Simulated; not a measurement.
# What other settings do to the phonons of BaTiO3 (model cell, started as cubic perovskite with Ti in the octahedra), part 2 of 2

Aim: a phonon run on BaTiO3 (model cell, started as cubic perovskite with Ti in the octahedra) at the usual settings, then tests of other inputs against it.

DFT PBEsol, scalar-relativistic, plane waves, PAW; PAW set soft_1.

So far, highest frequency on the path or at a solved wavevector (cm⁻¹): step 3 (phonons on a q mesh) 749.

**4. Test: one atom moved**

The change under test: one atom moved. Away from rest the second derivatives are not those of a minimum. Against the base run the input also has no typed dielectric and Born tensors, no q mesh and a cap on SCF iterations.

Input file input.yaml:

```yaml
crystal:
  lattice:
    - [3.9701498195, 0.0, 0.0]
    - [0.0, 3.9701498195, 0.0]
    - [0.0, 0.0, 3.9701498195]
  atoms:
    - { symbol: Ba, position: [0.0201503731, 0.0, 0.0] }
    - { symbol: Ti, position: [0.5, 0.5, 0.5] }
    - { symbol: O, position: [0.5, 0.5, 0.0] }
    - { symbol: O, position: [0.5, 0.0, 0.5] }
    - { symbol: O, position: [0.0, 0.5, 0.5] }
kpoints:
  mp_grid: { grid: [8, 8, 8] }
hamiltonian:
  xc: pbesol
  pseudopotentials: { kind: paw, paw: { folder: soft_1 }, xc_functional: pbe }
scf:
  occupations: { method: fixed }
  max_iter: 50
output:
  eigenvalues: true
phonons:
  method: dfpt
```

The run is started by

```
> dft run input.yaml --threads 4 --pin off --max-ram 16384MiB --backend cpu --events-out ev --progress --plain --runs-dir out
```

Numbers of over 12 decimals in the logs are rounded to 6 here.

Output:

```text
zone centre: on kpoints.mp_grid the ground state, and the responses unless they are solved on pairs of k-points, stand on 125 of the mesh's 512 k-points, reduced under 4 symmetry operations, with k and −k counted as one. Each operation leaves every solved displacement unchanged or reverses it
[...]
Crystal: 5 atoms, lattice volume = 62.578 Å³
Basis set: ecut = 420 eV, 1237 PW (Γ), exchange–correlation on 54×54×54 points (8 copies of the dense FFT grid, shifted against one another)
Bands: 25, of which v1, the nominal top of the filled ones, is band 20 counted from 1 (19 counted from 0)
Symmetry: 8 space group operations
k-points: 125 of 512 (irreducible under 4 space group operations, time reversal used)
[...]
SCF iter   1: F=—  HF=-10028.061490 eV  |F-HF|=—  |Δ(HF+E_count)|=         —  Δρ=5.65e-2  dr2=2.14e0  ethr=3.10e-3  ⟨swp⟩=4.5  Hψ=12025  notcnv=0  defer=291
[...]
SCF iter  11: F=-10027.602619 eV  HF=-10027.602619 eV  |F-HF|=5.46e-12  |Δ(HF+E_count)|=  3.77e-10  Δρ=2.34e-7  dr2=3.47e-11  ethr=1.00e-12  ⟨swp⟩=10.3  Hψ=21296  notcnv=0
SCF 1 converged in 11 iterations: F = -10027.602619 eV  dr2 = 3.47e-11
[...]
SCF converged after 11 iterations
Free energy (F): -10027.602619 eV
[...]
Internal energy: -10027.602619 eV  (E = F + TS)
E sigma→0 (E₀):  -10027.602619 eV
Fermi energy:    10.467218 eV
[...]
--- Band table (eV; the first three rows and the last of 125) ---
  k-point 0: bands = [... 16 lower, 9.2948, 10.3911, 10.3954, 10.3954, 12.2819, 12.2912, 12.2912, 14.6465, ... 1 higher]
  k-point 1: bands = [... 16 lower, 9.1654, 9.9882, 10.2731, 10.2744, 12.3098, 12.6182, 12.6248, 14.6498, ... 1 higher]
  k-point 2: bands = [... 16 lower, 8.9156, 9.2622, 10.0500, 10.0521, 12.3576, 13.2967, 13.3009, 14.6524, ... 1 higher]
  k-point 124: bands = [... 16 lower, 8.1470, 10.4531, 10.4672, 10.4672, 14.8459, 14.8459, 14.8465, 17.3438, ... 1 higher]
[...]
ASR residual: 1.546e-4 → 0.000e0 eV/Å²; symmetrization residual: 4.267e-6 eV/Å²
  ASR residual per site (eV/Å²): 9.27e-5 1.55e-4 1.19e-4 1.19e-4 8.86e-5
[...]
non-analytic LO–TO correction: not included (Born effective charges unavailable; polar crystals: no LO–TO splitting at Γ)
```

The job ended after 64 s (4 threads of Arm Neoverse V1, shared host; peak memory 0.94 GiB; 4 min of CPU time).

The run finished. A setting was moved off its sound value on purpose, so it serves as a test and not as the result.

The fault put into the input: an atom off its rest position.

**5. Test: a typed displacement of 0.01 Å**

The change under test: a typed displacement of 0.01 Å. A short step drowns in force noise and a long one picks up anharmonic terms. Against the base run the input also has finite displacements, to which this key belongs, in place of linear response, in the unit cell and no typed dielectric and Born tensors.

input.yaml, the sections that differ from step 4:

```yaml
crystal:
  lattice:
    - [3.9701498195, 0.0, 0.0]
    - [0.0, 3.9701498195, 0.0]
    - [0.0, 0.0, 3.9701498195]
  atoms:
    - { symbol: Ba, position: [0.0, 0.0, 0.0] }
    - { symbol: Ti, position: [0.5, 0.5, 0.5] }
    - { symbol: O, position: [0.5, 0.5, 0.0] }
    - { symbol: O, position: [0.5, 0.0, 0.5] }
    - { symbol: O, position: [0.0, 0.5, 0.5] }
scf:
  occupations: { method: fixed }
phonons:
  method: fd
  supercell: [1, 1, 1]
  amplitude: 0.01
# kpoints, hamiltonian, output: as in step 4
```

Output:

```text
[...]
Crystal: 5 atoms, lattice volume = 62.578 Å³
Basis set: ecut = 420 eV, 1237 PW (Γ), exchange–correlation on 54×54×54 points (8 copies of the dense FFT grid, shifted against one another)
Bands: 25, of which v1, the nominal top of the filled ones, is band 20 counted from 1 (19 counted from 0)
Symmetry: 48 space group operations
k-points: 35 of 512
[...]
SCF iter   1: F=—  HF=-10028.075266 eV  |F-HF|=—  |Δ(HF+E_count)|=         —  Δρ=5.65e-2  dr2=2.12e0  ethr=3.10e-3  ⟨swp⟩=4.6  Hψ=3362  notcnv=0  defer=80
[...]
SCF iter  10: F=-10027.622460 eV  HF=-10027.622460 eV  |F-HF|=1.27e-11  |Δ(HF+E_count)|=  7.31e-10  Δρ=2.67e-7  dr2=4.55e-11  ethr=2.50e-12  ⟨swp⟩=9.6  Hψ=4413  notcnv=0
SCF 1 converged in 10 iterations: F = -10027.622460 eV  dr2 = 4.55e-11
[...]
Symmetry: 6 space group operations
k-points: 65 of 512 (time reversal used)
[...]
iter 1 solved again at ethr=9.17e-7 eV; its pass at ethr=3.10e-3 eV (dr2=3.67e-4 eV) is discarded
[...]
SCF iter   8: F=-10027.622151 eV  HF=-10027.622151 eV  |F-HF|=3.64e-12  |Δ(HF+E_count)|=  1.64e-11  Δρ=1.02e-7  dr2=4.60e-12  ethr=1.00e-12  ⟨swp⟩=4.0  Hψ=5118  notcnv=0
SCF 2 converged in 8 iterations: F = -10027.622151 eV  dr2 = 4.60e-12
[...]
SCF iter   8: F=-10027.622464 eV  HF=-10027.622464 eV  |F-HF|=3.64e-12  |Δ(HF+E_count)|=  2.55e-11  Δρ=1.35e-7  dr2=9.08e-12  ethr=1.00e-12  ⟨swp⟩=4.0  Hψ=5231  notcnv=0
SCF 3 converged in 8 iterations: F = -10027.622464 eV  dr2 = 9.08e-12
Symmetry: 2 space group operations
k-points: 150 of 512 (time reversal used)
[...]
SCF iter   8: F=-10027.622187 eV  HF=-10027.622187 eV  |F-HF|=3.64e-12  |Δ(HF+E_count)|=  1.22e-10  Δρ=2.42e-7  dr2=3.12e-11  ethr=1.00e-12  ⟨swp⟩=4.0  Hψ=12544  notcnv=0
SCF 4 converged in 8 iterations: F = -10027.622187 eV  dr2 = 3.12e-11
SCF converged after 10 iterations
Free energy (F): -10027.622460 eV
[...]
Internal energy: -10027.622460 eV  (E = F + TS)
E sigma→0 (E₀):  -10027.622460 eV
Fermi energy:    10.471431 eV
[...]
--- Band table (eV; the first three rows and the last of 35) ---
  k-point 0: bands = [... 16 lower, 9.3053, 10.4000, 10.4000, 10.4000, 12.2916, 12.2916, 12.2916, 14.6519, ... 1 higher]
  k-point 1: bands = [... 16 lower, 9.1666, 9.9915, 10.2784, 10.2784, 12.3116, 12.6274, 12.6274, 14.6536, ... 1 higher]
  k-point 2: bands = [... 16 lower, 8.8657, 9.2606, 10.0533, 10.0533, 12.3609, 13.3059, 13.3059, 14.6564, ... 1 higher]
  k-point 34: bands = [... 16 lower, 8.1407, 10.4714, 10.4714, 10.4714, 14.8521, 14.8521, 14.8521, 17.3389, ... 1 higher]
--- Phonons: 3 displaced members + reference (amplitude 0.01 Å, Σ member SCF iterations 24) ---
  symmetry images taken by strict's conditions (phonons.symmetry_images: auto; settled by no image being taken that strict refuses)
  ASR residual: 4.043e-3 → 0.000e0 eV/Å²; symmetrization residual: 2.695e-3 eV/Å²
  largest component of a force at the reference: 3.8e-29 eV/Å
  ASR residual per site (eV/Å²): 2.49e-4 4.04e-3 2.90e-3 2.90e-3 2.90e-3
[...]
```

Wall time 14 s (4 threads); peak memory 0.57 GiB.

Numbers from this step:

```
sum-rule residual before enforcement : 0.004043 eV/Å²
lowest optical zone-centre mode      : -187.5 cm⁻¹
```

Without the LO-TO term. Patterns of degenerate modes are one choice out of their space. Modes at Γ, with each element's share of the kinetic energy (negative means imaginary):

| mode | frequency (cm⁻¹) | symmetry | Ba % | Ti % | O % |
| --- | --- | --- | --- | --- | --- |
| 1 | -187.5 | T1u | 0 | 46 | 54 |
| 2 | -187.5 | T1u | 0 | 46 | 54 |
| 3 | -187.5 | T1u | 0 | 46 | 54 |
| 4 | 0.0 | acoustic | 59 | 21 | 21 |
| 5 | 0.0 | acoustic | 59 | 21 | 21 |
| 6 | 0.0 | acoustic | 59 | 21 | 21 |
| 7 | 172.2 | T1u | 41 | 31 | 28 |
| 8 | 172.2 | T1u | 41 | 31 | 28 |
| 9 | 172.2 | T1u | 41 | 31 | 28 |
| 10 | 280.1 | T2u | 0 | 0 | 100 |
| 11 | 280.1 | T2u | 0 | 0 | 100 |
| 12 | 280.1 | T2u | 0 | 0 | 100 |
| 13 | 467.0 | T1u | 0 | 3 | 97 |
| 14 | 467.0 | T1u | 0 | 3 | 97 |
| 15 | 467.0 | T1u | 0 | 3 | 97 |

With finite displacements and a typed displacement of 0.01 Å in place of linear response, the modes at Γ move by up to 0.3 cm⁻¹.

**6. Results**

* highest optical mode at the zone centre (no LO-TO term), base: 467 cm⁻¹
* lowest optical zone-centre mode, base: -188 cm⁻¹
* highest optical mode at the zone centre (no LO-TO term), a typed displacement of 0.01 Å: 467 cm⁻¹
* lowest optical zone-centre mode, a typed displacement of 0.01 Å: -188 cm⁻¹

In words: Of the tests that ran, the largest move (1.8 cm⁻¹) comes with one atom moved. With one atom moved the modes at Γ move by up to 1.8 cm⁻¹, and the result is not to be trusted. With finite displacements and a typed displacement of 0.01 Å in place of linear response, the modes at Γ move by up to 0.3 cm⁻¹. The base run itself has imaginary modes: it ran to its end, but the structure is not a minimum. Spin-orbit coupling is left out, which can matter for the heavy elements here. The PAW files were made for PBE and serve the other functionals too. The starting cell was built on a prototype and not taken from a measurement, so the phase need not exist. These are harmonic frequencies at zero temperature: anharmonic shifts, linewidths and thermal expansion are left out.

[Logs are printed without paths, hosts, clocks, repeated set-up lines and the standing remarks that a program may print on its own settings, such as how far it seeks lower states.]

[Hosts, paths, dates, database ids (printed as entryN), source tags and the programs' standing remarks are cut or masked in the printed files.]
